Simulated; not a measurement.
# Simulated STM of Ta(100)-p(2x2)-C, bridge site, part 2 of 3

Wanted: filled- and empty-state images of Ta(100)-p(2x2)-C, bridge site.

Plane-wave DFT, PBEsol, built-in PAW (the session's first sound run).

So far, work function, upper face (eV): step 2 (relaxing the slab) 3.96.

### Step 3. Band densities for the images

This step: plane-wave DFT, PBEsol, built-in PAW; Tersoff-Hamann images.

In the Tersoff-Hamann model the current follows the density of the states between the Fermi level and the bias, at the tip's place. That density is a faint tail, so the mesh is dense, empty bands are added and converged tightly, and narrow windows give the spectrum.

Contents of input.yaml:

```yaml
crystal:
  lattice:
    - [6.62, 0.0, 0.0]
    - [0.0, 6.62, 0.0]
    - [0.0, 0.0, 25.505375029]
  atoms:
    - { symbol: Ta, position: [0.0, 0.0, 0.3332630863] }
    - { symbol: Ta, position: [0.0, 0.5, 0.3332630863] }
    - { symbol: Ta, position: [0.5, 0.0, 0.3332630863] }
    - { symbol: Ta, position: [0.5, 0.5, 0.3332630863] }
    - { symbol: Ta, position: [0.25, 0.25, 0.3981513696] }
    - { symbol: Ta, position: [0.25, 0.75, 0.3981513696] }
    - { symbol: Ta, position: [0.75, 0.25, 0.3981513696] }
    - { symbol: Ta, position: [0.75, 0.75, 0.3981513696] }
    - { symbol: Ta, position: [-0.0001138607, 0.0, 0.4608913038] }
    - { symbol: Ta, position: [0.0014921352, 0.5, 0.4610075803] }
    - { symbol: Ta, position: [0.5001138607, 0.0, 0.4608913038] }
    - { symbol: Ta, position: [0.4985078648, 0.5, 0.4610075803] }
    - { symbol: Ta, position: [0.25, 0.2446747011, 0.5286989962] }
    - { symbol: Ta, position: [0.25, 0.7553252989, 0.5286989962] }
    - { symbol: Ta, position: [0.75, 0.2526252362, 0.5252708656] }
    - { symbol: Ta, position: [0.75, 0.7473747638, 0.5252708656] }
    - { symbol: Ta, position: [-0.0451456141, 0.0, 0.5929199832] }
    - { symbol: Ta, position: [-0.003607296, 0.5, 0.5796544993] }
    - { symbol: Ta, position: [0.5451456141, 0.0, 0.5929199832] }
    - { symbol: Ta, position: [0.503607296, 0.5, 0.5796544993] }
    - { symbol: C, position: [0.25, 0.0, 0.5845676136] }
kpoints:
  mp_grid: { grid: [10, 10, 1] }
hamiltonian:
  xc: pbesol
scf:
  occupations: { method: fermi_dirac, width: 0.05 }
  convergence: { dr2_threshold: 1.0e-09 }
  n_extra_bands: 39
efield:
  axis: 3
  dipole_correction: true
  ramp_position: 0.97
  ramp_width: 0.06
output:
  band_densities:
    - { e_range: [-0.1, 0] }
    - { e_range: [-0.5, 0] }
    - { e_range: [-1.0, 0] }
    - { e_range: [0, 0.1] }
    - { e_range: [0, 0.5] }
    - { e_range: [0, 1.0] }
    - { e_range: [-2.0, -1.8] }
    - { e_range: [-1.8, -1.6] }
    - { e_range: [-1.6, -1.4] }
    - { e_range: [-1.4, -1.2] }
    - { e_range: [-1.2, -1.0] }
    - { e_range: [-1.0, -0.8] }
    - { e_range: [-0.8, -0.6] }
    - { e_range: [-0.6, -0.4] }
    - { e_range: [-0.4, -0.2] }
    - { e_range: [-0.2, 0.0] }
    - { e_range: [0.0, 0.2] }
    - { e_range: [0.2, 0.4] }
    - { e_range: [0.4, 0.6] }
    - { e_range: [0.6, 0.8] }
    - { e_range: [0.8, 1.0] }
    - { e_range: [1.0, 1.2] }
    - { e_range: [1.2, 1.4] }
    - { e_range: [1.4, 1.6] }
    - { e_range: [1.6, 1.8] }
    - { e_range: [1.8, 2.0] }
  band_residual_tolerance: 0.0001
  dos: { projected: true, e_range: [-5, 4] }
  write_potential: true
  write_density: true
  volumetric_format: npy
```

On the command line:

```console
dft run input.yaml --threads 4 --pin off --max-ram 6144MiB --backend cpu --events-out ev --progress --plain --runs-dir out
```

Numbers of over 12 decimals in the logs are rounded to 6 here.

The program printed:

```text
[...]
Crystal: 21 atoms, lattice volume = 1117.758 Å³
Basis set: ecut = 420 eV, 21813 PW (Γ)
Bands: 171, of which v1, the nominal top of the filled ones, is band 132 counted from 1 (131 counted from 0)
Symmetry: 4 space group operations
[...]
k-points: 36 of 100
[...]
SCF iter   1: F=—  HF=-196360.851569 eV  |F-HF|=—  |Δ(HF+E_count)|=         —  Δρ=7.67e-3  dr2=9.66e0  ethr=1.77e-3  p=0.006 e·Å  D=9.31e-4 V/Å  ΔV_dip=-0.02 eV  dr2_dipole=2.92e-1  V_vac-E_F(+/−)=4.24/4.27 eV  ⟨swp⟩=10.0  Hψ=29949  notcnv=0  defer=411
[...]
SCF iter  12: F=-196360.449672 eV  HF=-196360.449672 eV  |F-HF|=3.78e-10  |Δ(HF+E_count)|=  4.95e-10  Δρ=6.13e-8  dr2=1.33e-10  ethr=1.00e-12  p=0.025 e·Å  D=4.13e-3 V/Å  ΔV_dip=-0.11 eV  dr2_dipole=9.41e-12  V_vac-E_F(+/−)=3.97/4.08 eV  ⟨swp⟩=22.4  Hψ=27051  notcnv=0
SCF 1 converged in 12 iterations: F = -196360.449672 eV  dr2 = 1.33e-10
[...]
WARN: The input density's exchange-correlation potential varies sharply where the density is thin. Do not read a vacuum level from v_tot or v_xc, or from such a field of the output density. On a cell that repeats whose density bears no net charge and no dipole along the vacuum's axis use v_es (v_loc + v_h of the components); under efield.dipole_correction with no amplitude use v_es + v_field, which holds any external [...]
SCF converged after 12 iterations
the last check of whether an eigenvalue changes by more than its tolerance under the output density was not made (no_room)
Free energy (F): -196360.449672 eV
[...]
Internal energy: -196360.285988 eV  (E = F + TS)
E sigma→0 (E₀):  -196360.367830 eV
Entropy (-TS):   -0.163684 eV (-7.794 meV/atom)
Fermi energy:    3.535621 eV
Dipole field:    D = 0.004129 V/Å  (p = 0.025507 e·Å, saw-weighted, corrected)
Work function:   Φ+ = 3.9718 eV   Φ− = 4.0771 eV
[...]
--- Band table (eV; the first three rows and the last of 36) ---
  k-point 0: bands = [... 128 lower, 3.4869, 3.5154, 3.6007, 3.7269, 3.9235, 4.0080, 4.0267, 4.0512, ... 35 higher]
  k-point 1: bands = [... 128 lower, 3.4637, 3.5401, 3.5415, 3.6697, 3.8826, 3.9272, 3.9946, 4.0957, ... 35 higher]
  k-point 2: bands = [... 128 lower, 3.3914, 3.4823, 3.5337, 3.6161, 3.7549, 3.8085, 3.8886, 3.9233, ... 35 higher]
  k-point 35: bands = [... 128 lower, 2.6504, 2.6812, 2.7359, 2.7974, 2.8299, 3.3338, 3.8230, 3.8715, ... 35 higher]
--- Band densities, each state counted as filled ---
  window                                       electrons  max residual (eV)  cut levels
  e_range: [-0.1, 0]                            2.140000             4.1e-6           0
  e_range: [-0.5, 0]                           11.620000             4.1e-6           0
  e_range: [-1, 0]                             24.760000             4.1e-6           0
  e_range: [0, 0.1]                             1.920000             1.1e-5           0
  e_range: [0, 0.5]                            12.260000             2.5e-5           0
  e_range: [0, 1]                              23.620000             4.7e-5           0
  e_range: [-2, -1.8]                           3.840000             2.2e-6           0
  e_range: [-1.8, -1.6]                         5.500000             2.1e-6           0
  e_range: [-1.6, -1.4]                         5.700000             2.1e-6           0
  e_range: [-1.4, -1.2]                         6.540000             2.1e-6           0
  e_range: [-1.2, -1]                           6.900000             2.3e-6           0
  e_range: [-1, -0.8]                           5.440000             2.1e-6           0
  e_range: [-0.8, -0.6]                         5.100000             2.2e-6           0
  e_range: [-0.6, -0.4]                         5.600000             2.2e-6           0
  e_range: [-0.4, -0.2]                         4.680000             2.2e-6           0
  e_range: [-0.2, 0]                            3.940000             4.1e-6           0
  e_range: [0, 0.2]                             3.380000             2.2e-5           0
  e_range: [0.2, 0.4]                           6.300000             2.1e-5           0
  e_range: [0.4, 0.6]                           5.600000             4.7e-5           0
  e_range: [0.6, 0.8]                           4.640000             3.7e-5           0
  e_range: [0.8, 1]                             3.700000             4.0e-5           0
  e_range: [1, 1.2]                             3.380000             4.9e-5           0
  e_range: [1.2, 1.4]                           3.160000             4.1e-5           0
  e_range: [1.4, 1.6]                           2.520000             4.7e-5           0
  e_range: [1.6, 1.8]                           4.340000             3.5e-5           0
  e_range: [1.8, 2]                             5.060000             3.5e-5           0
```

Wall time 6.6 min (4 threads of Arm Neoverse V1, shared host); peak memory 4.9 GiB.

This step gave:

```
energy at zero smearing        : -196360.3678 eV
work function, upper face      : 3.972 eV
work function, lower face      : 4.077 eV
dipole along the normal        : 0.02551 e·Å
decay constant at -0.1 V       : 1.004 Å⁻¹
decay constant at -0.5 V       : 1.017 Å⁻¹
decay constant at -1 V         : 1.038 Å⁻¹
decay constant at +0.1 V       : 1.011 Å⁻¹
decay constant at +0.5 V       : 1.003 Å⁻¹
decay constant at +1 V         : 0.9873 Å⁻¹
step between the vacuum levels : -0.1053 eV
```

Tip height over the top atom over a1 and a2. Constant current at the density 2.594e-04 e/Å^3, sample bias +0.1 V.

Ten even steps from '0' (2.07 Å) to '9' (2.85 Å):
```
64321001234567899999876
65321001234567899999876
65421000234667889998876
65421001235667788888776
65431001245667777777766
65432112345566666666666
55432222345566555555566
55433223345555544444555
55443323345555443334455
55443333445555433333455
55443333445554432233445
55443333445554432233445
55443333445554433233455
55443333445555433334455
55443223345555544344555
55433222345555554445555
55432112345566665556666
65432101245666666666666
65421001245667777777776
65421000235667888888876
65321000234567899998876
64321001234567899999876
64321001234567899999876
```
Columns: a1 from 0 to 0.978; rows upwards: a2 from 0 to 0.978.

Tip height over the top atom over a1 and a2. Constant current at the density 2.387e-03 e/Å^3, sample bias +0.5 V.

Values in Å, 12 rows by 16 columns, each cell a mean:
```
2.65 2.41 2.10 1.89 1.85 1.98 2.23 2.55 2.75 2.92 3.02 3.07 3.07 3.03 2.94 2.80
2.57 2.36 2.06 1.80 1.72 1.92 2.19 2.48 2.67 2.82 2.91 2.96 2.96 2.92 2.83 2.71
2.45 2.28 2.03 1.78 1.70 1.91 2.15 2.38 2.52 2.64 2.71 2.74 2.75 2.72 2.65 2.56
2.33 2.23 2.06 1.91 1.86 1.98 2.14 2.29 2.37 2.43 2.46 2.47 2.47 2.46 2.44 2.39
2.26 2.21 2.11 2.02 2.00 2.06 2.15 2.24 2.28 2.28 2.26 2.23 2.23 2.25 2.28 2.28
2.24 2.20 2.13 2.08 2.06 2.10 2.17 2.22 2.24 2.21 2.17 2.12 2.11 2.15 2.21 2.24
2.24 2.20 2.13 2.07 2.05 2.10 2.16 2.23 2.25 2.22 2.18 2.13 2.13 2.17 2.22 2.24
2.28 2.21 2.10 2.00 1.97 2.04 2.15 2.25 2.30 2.31 2.30 2.28 2.28 2.30 2.31 2.31
2.36 2.24 2.05 1.87 1.82 1.96 2.14 2.31 2.41 2.49 2.52 2.54 2.54 2.53 2.49 2.43
2.48 2.30 2.03 1.77 1.68 1.90 2.16 2.40 2.56 2.69 2.77 2.81 2.81 2.78 2.70 2.60
2.60 2.38 2.07 1.82 1.76 1.94 2.21 2.50 2.70 2.86 2.95 2.99 3.00 2.96 2.87 2.74
2.66 2.42 2.11 1.90 1.86 1.99 2.24 2.56 2.76 2.93 3.03 3.08 3.08 3.04 2.95 2.81
```
Columns: a1 from 0 to 0.978; rows upwards: a2 from 0 to 0.978.

Tip height over the top atom over a1 and a2. Constant current at the density 3.726e-03 e/Å^3, sample bias +1 V.

Ten even steps from '_' (1.92 Å) to '@' (2.98 Å):
```
##**==--::....::--==++##%%%%@@@@@@@@@@@@@@%%##
##**==--::......--==++**##%%@@@@@@@@@@@@%%%%##
**++==--..____..::==++**##%%%%%%@@@@@@%%%%####
**++==--..____..::==++****####%%%%%%%%%%####**
++++==::..____..::--==++****##############****
++====--....__..::--==++++++**************++++
====----::::..::----======++++==========++++==
====------::::------========------------======
--====------------====--------::::::::::------
----================------::::::......::::::--
----================----::::............::::--
----================----::::..............::::
----================------::::..........::::--
----====--------====--------::::::::::::::----
====----------------======------::::::------==
====----::::::::----==========================
++==----::....::::--==++++++++++++++++++++++++
++====::..____..::--==++********************++
**++==--..____..::==++****##################**
**++==--..____..::==++**####%%%%%%%%%%%%%%####
##**==--..____..--==++**##%%%%@@@@@@@@@@%%%%##
##**==--::......--==++####%%@@@@@@@@@@@@@@%%##
##**==--::....::--==++##%%%%@@@@@@@@@@@@@@%%##
```
Columns: a1 from 0 to 0.978; rows upwards: a2 from 0 to 0.978.

Tip height over the top atom over a1 and a2. Constant current at the density 2.373e-03 e/Å^3, sample bias -1 V.

Values in Å, 12 rows by 16 columns, each cell a mean:
```
2.68 2.51 2.29 2.14 2.11 2.21 2.39 2.61 2.75 2.88 2.94 2.98 2.98 2.95 2.88 2.79
2.58 2.41 2.18 2.00 1.95 2.08 2.28 2.51 2.65 2.78 2.84 2.88 2.88 2.85 2.79 2.69
2.43 2.27 2.05 1.88 1.83 1.96 2.15 2.36 2.49 2.61 2.67 2.70 2.70 2.68 2.61 2.53
2.32 2.21 2.07 1.97 1.95 2.02 2.14 2.27 2.37 2.45 2.49 2.51 2.51 2.49 2.45 2.39
2.31 2.25 2.17 2.10 2.09 2.13 2.20 2.29 2.34 2.37 2.39 2.39 2.39 2.39 2.38 2.35
2.34 2.29 2.22 2.17 2.16 2.19 2.25 2.32 2.35 2.37 2.36 2.35 2.35 2.36 2.37 2.36
2.33 2.28 2.21 2.16 2.15 2.18 2.24 2.31 2.35 2.37 2.36 2.35 2.35 2.36 2.37 2.36
2.31 2.24 2.14 2.07 2.06 2.10 2.18 2.28 2.34 2.38 2.40 2.41 2.41 2.40 2.39 2.35
2.34 2.22 2.06 1.94 1.90 1.99 2.13 2.29 2.39 2.48 2.53 2.55 2.55 2.53 2.49 2.42
2.47 2.30 2.07 1.89 1.84 1.97 2.18 2.40 2.54 2.65 2.72 2.75 2.75 2.73 2.66 2.57
2.61 2.44 2.21 2.05 2.00 2.12 2.31 2.54 2.69 2.81 2.88 2.91 2.91 2.89 2.82 2.73
2.69 2.52 2.31 2.16 2.13 2.22 2.40 2.62 2.76 2.89 2.95 2.99 2.99 2.96 2.89 2.80
```
Columns: a1 from 0 to 0.978; rows upwards: a2 from 0 to 0.978.

Density over a1 and a2. Constant height 4 Å over the top atom, sample bias -0.1 V.

Ten even steps from '_' (1.39 × 1e-5 e/Å³) to '@' (3.47 × 1e-5 e/Å³):
```
==--::..__________..::==++##%%@@@@@@@@%%##**++
==--....__________..::==++**##%%@@@@@@%%##**++
==::..____________..::--==**####%%%%%%##**++==
--::..____________..::--==++****######**++++==
--::..____________..::::--==++++++++++++====--
::....____________....::::----==========----::
::....____________......::::::----------::::::
......____________........::::::::::::::::....
........________..............................
..............................__________......
..........................__________________..
..........................__________________..
............................______________....
..........______..............................
......____________............................
......____________......::::::::::::::::::::::
::....____________....::::----------------::::
::::..____________....::----====++++++====----
--::..____________..::----==++********++++==--
--::..____________..::--==++**##########**++==
==--....__________..::--++**##%%%%%%%%%%##**==
==--::..__________..::==++**%%@@@@@@@@%%##**++
==--::..__________..::==++##%%@@@@@@@@@@%%**++
```
Columns: a1 from 0 to 0.978; rows upwards: a2 from 0 to 0.978.

Table of local density of states 4 A over the top atom by energy, zero at the Fermi level; values in e/(Å³ eV):

```tsv
energy (eV)	mean over the cell	over C (atom 21)	over Ta (atom 17)
-1.90	9.3e-6	1.2e-5	1.6e-5
-1.70	1.7e-5	1.1e-5	2.8e-5
-1.50	1.1e-5	7.1e-6	1.7e-5
-1.30	1.2e-5	1.1e-5	1.7e-5
-1.10	2.1e-5	1.4e-5	2.4e-5
-0.90	3.1e-5	2.0e-5	4.1e-5
-0.70	6.5e-5	3.0e-5	8.2e-5
-0.50	1.2e-4	6.7e-5	1.6e-4
-0.30	2.0e-4	1.6e-4	2.9e-4
-0.10	1.6e-4	1.1e-4	1.9e-4
-0.05	1.9e-4	1.4e-4	2.4e-4
0.05	1.3e-4	8.3e-5	1.3e-4
0.10	1.6e-4	8.0e-5	1.9e-4
0.30	3.5e-4	1.8e-4	5.2e-4
0.50	2.3e-4	2.0e-4	2.9e-4
0.70	1.8e-4	1.9e-4	2.2e-4
0.90	1.2e-4	1.3e-4	1.6e-4
1.10	1.1e-4	7.5e-5	1.3e-4
1.30	1.5e-4	1.4e-4	1.2e-4
1.50	2.9e-4	2.1e-4	1.8e-4
1.70	4.8e-4	4.7e-4	6.0e-4
1.90	5.0e-4	3.9e-4	7.5e-4
```

States from 0 to 0.5 eV. Table of planar mean of the window's density by height over the top atom:

```tsv
height over the top atom (Å)	planar mean of the window's density (e/Å³)
1.50	0.0117
1.75	0.00831
2.00	0.00565
2.25	0.00372
2.50	0.00239
2.75	0.00150
3.00	9.3e-4
3.25	5.7e-4
3.50	3.5e-4
3.75	2.1e-4
4.00	1.3e-4
4.25	7.8e-5
4.50	4.7e-5
4.75	2.8e-5
5.00	1.7e-5
5.25	1.0e-5
5.50	6.0e-6
5.75	3.5e-6
6.00	2.1e-6
6.25	1.2e-6
6.50	7.3e-7
6.75	4.3e-7
7.00	2.6e-7
7.25	1.5e-7
```

Projected DOS per atom over height of the atomic layer and energy from the Fermi level. Layers: Ta4 Ta4 Ta4 Ta4 Ta4C from below.

Values in states/eV, 22 rows by 5 columns, each cell a mean:
```
0.52 1.01 1.03 0.95 0.51
0.54 0.89 0.87 0.76 0.60
0.90 0.68 0.75 0.69 0.93
1.71 0.76 0.94 0.62 1.14
1.43 0.53 0.77 0.53 1.08
0.96 0.34 0.49 0.37 0.89
1.50 0.46 0.62 0.37 1.08
2.69 0.89 0.76 0.53 1.08
1.77 0.75 0.64 0.72 1.16
1.33 0.84 0.75 0.95 1.22
1.62 1.00 1.20 1.10 1.16
1.67 1.25 1.57 1.26 1.21
1.60 1.64 1.77 1.46 1.05
1.40 1.33 0.96 1.02 0.92
0.61 0.67 0.53 0.92 0.89
0.60 0.98 0.81 0.96 0.74
0.87 1.08 0.82 0.89 0.70
1.07 1.09 0.98 0.81 0.66
0.62 0.80 0.94 0.80 0.72
0.41 0.59 0.66 0.55 0.59
0.24 0.42 0.46 0.54 0.59
0.21 0.28 0.31 0.45 0.49
```
Columns: height of the atomic layer (Å) from 8.5 to 14.9 (not evenly spaced); rows upwards: energy from the Fermi level (eV) from -4.97 to 3.43.

Band density in the ca plane at fractional y = 0.000, with atoms of Ta and C within 0.2 Å of it.

Ten steps, logarithmic in the rise over the least value, from '0' (0.00 × 1e-2 Å⁻³) to '9' (2.27 × 1e-2 Å⁻³), each cell a mean:
```
67888798655677766556799888765321000000000000
67788787655677665555788788765421000000000000
56666666555565555445677778765431100000000000
55555555444555554334667778765431100000000000
55555554434555554334566777765432100000000000
56666665545555554445677778765431100000000000
56777776655666565545688778765421100000000000
67888787655677776556798888765321000000000000
67888898644576665556799898764321000000000000
67888898644677776545688887654221000000000000
56788787554566776543445776543211000000000000
44556666544555666543445776543210000000000000
33345555443445666544677987532110000000000000
33335555433345666544688997532110000000000000
44445665544445666543566886542210000000000000
45677776554565676543345676543210000000000000
56788897644677776544567787543211000000000000
67888898644576665555798898654321000000000000
```
Columns run along c (16.0 Å, from fractional 0.27 to 0.90 of the cell), rows up along a (6.6 Å). Atoms in or near the plane, at fractional coordinates: Ta at (0.33, 0.00), Ta at (0.33, 0.50), Ta at (0.46, 0.00), Ta at (0.46, 0.50), Ta at (0.59, 0.95), Ta at (0.59, 0.55), C at (0.58, 0.25).

Band density in the ca plane at fractional y = 0.000, with atoms of Ta and C within 0.2 Å of it.

Ten steps, logarithmic in the rise over the least value, from '0' (0.00 × 1e-2 Å⁻³) to '9' (9.74 × 1e-2 Å⁻³), each cell a mean:
```
67999899765688886667898899865421100000000000
57788887666788887667888889875432100000000000
56666776656676676666778788876432100000000000
45555665555666666655677788876432100000000000
45555665545666666555677788876432100000000000
45556666555666666656677788876432100000000000
56777887666777777666788789876432100000000000
67899898766788887667898889875431100000000000
67998899765577775567899898765321000000000000
67899899765688886556789887654321000000000000
56788888766788887654556776543211000000000000
55667776666776677654456776543210000000000000
45556665556666666644688987542210000000000000
44556665556666666644688997542110000000000000
45566666666766677644567886543210000000000000
56778777666777777654446776543211000000000000
67899898766788887655678887654321000000000000
67998899765578775566899998764321000000000000
```
Columns run along c (16.0 Å, from fractional 0.27 to 0.90 of the cell), rows up along a (6.6 Å). Atoms in or near the plane, at fractional coordinates: Ta at (0.33, 0.00), Ta at (0.33, 0.50), Ta at (0.46, 0.00), Ta at (0.46, 0.50), Ta at (0.59, 0.95), Ta at (0.59, 0.55), C at (0.58, 0.25).

[end of part 2 of 3]

[Logs are printed without paths, hosts, clocks, repeated set-up lines and the standing remarks that a program may print on its own settings, such as how far it seeks lower states.]

[Hosts, paths, dates, database ids (printed as entryN), source tags and the programs' standing remarks are cut or masked in the printed files.]
